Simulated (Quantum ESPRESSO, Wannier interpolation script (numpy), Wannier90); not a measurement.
# 2H YF2 monolayer: intrinsic Hall effects, part 3 of 3

Wanted: a Wannier model of 2H YF2 monolayer with spin–orbit coupling, checked against the run, and its Hall response.

Quantum ESPRESSO and Wannier90; PBE, plane waves, spinors with spin–orbit coupling; Wannier interpolation.

So far. Step 3 (Relaxation): Over 9 geometries the lattice constant goes from 3.365 to 3.400 Å and the thickness between the outer atoms from 2.62 to 2.60 Å; the total force ends at 0.0032 eV/Å. Step 4 (Self-consistent run): The run ends ferromagnetic, in the typed pattern.

## (10) Hall conductivity by postw90 (continued)

Level of this step: PBE plane-wave DFT on spinors with spin-orbit coupling, PseudoDojo norm-conserving fully relativistic potentials; Wannier interpolation, rigid bands, intrinsic parts; majority spin along the axis (Wannier90).

T = 0 K, mesh [55, 55, 1]. The anomalous Hall conductivity, xy by shift of the Fermi energy, zero at the Fermi energy typed for the model:

```
shift of the Fermi energy (eV)  anomalous Hall conductivity, xy (e²/h)
                        -1.000                                   0.235
                        -0.900                                   0.222
                        -0.800                                    0.25
                        -0.700                                   0.301
                        -0.600                                   0.313
                        -0.500                                   0.356
                        -0.400                                   0.258
                        -0.300                                   0.164
                        -0.200                                   0.093
                        -0.100                                   0.089
                         0.000                                   0.095
                         0.100                                   0.146
                         0.200                                   0.144
                         0.300                                   0.163
                         0.400                                   0.018
                         0.500                                    0.11
                         0.600                                   0.128
                         0.700                                   0.216
                         0.800                                  -0.008
                         0.900                                   0.035
                         1.000                                  -0.071
```

The scan is centred on the Fermi energy typed for the model. At zero temperature and on this coarse mesh it is a rough check.

## (11) Interpolation on dense meshes

The Berry curvature peaks sharply where spin–orbit coupling splits states near the Fermi energy, so the sum is repeated on finer meshes, and a temperature smooths the occupation step.

A script takes Wannier90's subspace and gauge as they are, with no iterations of its own, and reads the exact spin matrices. Pairs of states closer than 0.02 eV are damped in the spin and orbital sums (the key broadening serves the optics alone). Meshes are rounded to multiples of the Wannier mesh, and the results are averaged over the point group, which imposes its zeros and equalities. The cell holds 16.2 Å along the normal, vacuum included. Logs give S/cm of that cell; tables and results give the sheet's conductance, and components with a current or field along the normal have no meaning. The axis is that of the majority spin, which the programs print as a positive magnetization.

Input file berry.in:

```
seed = w
model = wannier90
reduce_mesh = true
fermi_energy = 0.39090
temperature = 300
threads = 4
moments = -0.000 0.000 0.262  0.000 0.000 0.037  -0.000 -0.000 0.037
meshes = 55 55 1  120 120 1  180 180 1
outer_window = -23.48 21.44
frozen_window = -23.48 3.57
broadening = 0.05
plane = -0.5 -0.5 -0.0  1 0 0  0 1 0
plane_points = 61
filled_bands = 17
```

Command:

```
python berry.py berry.in
```

Output:

```text
Wannier interpolation of Berry-phase quantities

 bands 94, functions 28, k-points 25 (5 5 1), neighbours 8
 states in the outer window: 86 to 93; frozen: 22 to 26
 subspace: Omega_I = 32.1871 A^2 [...]; least singular value of the projections 4.96e-08; [...]; share on the trial orbitals 0.8599
 total spread 70.1287 A^2
   n      centre (A)                     spread (A^2)
   1   -0.0524    0.0305    8.1030     5.6757
   2    0.0131   -0.0075    8.1034     5.6258
   3   -0.0032    0.0019    8.1002     1.8952
   4    0.0000    0.0000    8.1002     1.9447
   5   -0.0051    0.0494    8.0881     3.1436
   6   -0.0027    0.0262    8.0878     3.2781
[...]
sums are averaged over 12 operations of the point group (6 with time reversal)
 model ready after 1 s

 anomalous Hall conductivity at the Fermi level (S/cm)
   mesh            T = 0: yz          zx          xy    |  T: yz          zx          xy       seconds   points summed
   55   55    1          0.0         0.0       -19.3  |         0.0         0.0       -18.5       1.2      3025
  120  120    1          0.0         0.0       -97.7  |         0.0         0.0      -101.2       1.1      2725
  180  180    1          0.0         0.0      -106.9  |         0.0         0.0      -103.5       2.2      5875
 mesh 55 55 1: spin Hall z:xy x:yz y:zx      28.1       9.1      10.9; orbital     100.9      55.0      15.0; Nernst   0.000   0.000   0.077
 mesh 120 120 1: spin Hall z:xy x:yz y:zx      38.0      11.1       8.7; orbital      96.8      54.7      14.7; Nernst   0.000   0.000   0.013
 mesh 180 180 1: spin Hall z:xy x:yz y:zx      33.4      10.6       8.7; orbital      99.6      54.7      14.9; Nernst   0.000   0.000   0.092
 largest part removed by the averaging on the shifted mesh 55 55 1 (noise of model and mesh): ahc 2, shc 70, ohc 55

 at the Fermi level, T = 300 K: states below 17.195, density of states 0.039 /eV a cell
 anomalous Nernst conductivity yz zx xy (A/(m K)):     0.000     0.000     0.092
 plasma energies xx yy zz (eV):    5.901    5.901    0.000
 spin moment of the model (muB):    0.000    0.000    0.616
 orbital moment about the atoms (muB):   0.0000   0.0000  -0.0135
 spin Hall conductivity ((hbar/e) S/cm); rows current, columns field
   x         0.0        0.0        0.0
             0.0        0.0       10.6
             0.0       -8.7        0.0
   y         0.0        0.0      -10.6
             0.0        0.0        0.0
             8.7        0.0        0.0
   z         0.0       33.4        0.0
           -33.4        0.0        0.0
             0.0        0.0        0.0
 orbital (atom-centred) Hall conductivity ((hbar/e) S/cm); rows current, columns field
   x         0.0        0.0        0.0
             0.0        0.0       54.7
             0.0      -14.9        0.0
   y         0.0        0.0      -54.7
             0.0        0.0        0.0
            14.9        0.0        0.0
   z         0.0       99.6        0.0
           -99.6        0.0        0.0
             0.0        0.0        0.0
[...]
curvature map on 61 x 61 points: largest |Omega| x y z (A^2)        2.8        7.8      280.9

 hybrid Wannier centres of the lowest 17 bands of the model
   normal  place   least direct gap (eV)   Chern number
   b3      0.0          0.018                  1

 done after 8 s
```

It took 8.3 s on 4 threads of Arm Neoverse V1, shared host; peak memory 0.19 GiB.

The model misses the run's bands near the Fermi energy by more than 50 meV r.m.s. or 400 meV, so its sums are not taken as properties.

Numbers from this step:

```
least singular value of the projections            : 4.96e-8
miss along the path near the Fermi energy, r.m.s.  : 0.193 eV
miss along the path near the Fermi energy, largest : 0.7159 eV
```

## (12) Outcome

```json
{
  "Hall conductivities": "none obtained"
}
```

What this shows: No Hall value is taken from this chain: the model missed its limits, as told above.

[Logs and program files are shortened in this print: banners, set-up blocks, solver, clock and traceback lines can be left out without a mark of their own.]

[Logs are printed without paths, hosts, clocks, repeated set-up lines and the standing remarks that a program may print on its own settings, such as how far it seeks lower states.]

[Hosts, paths, dates, database ids (printed as entryN), source tags and the programs' standing remarks are cut or masked in the printed files.]

[Where a cell is said to come from a database of computed structures, the database is the Materials Project.]

[Lattice constants of own cells that a recipe calls measured were typed without a cited source.]

[This study's Quantum ESPRESSO runs used version 7.5.]
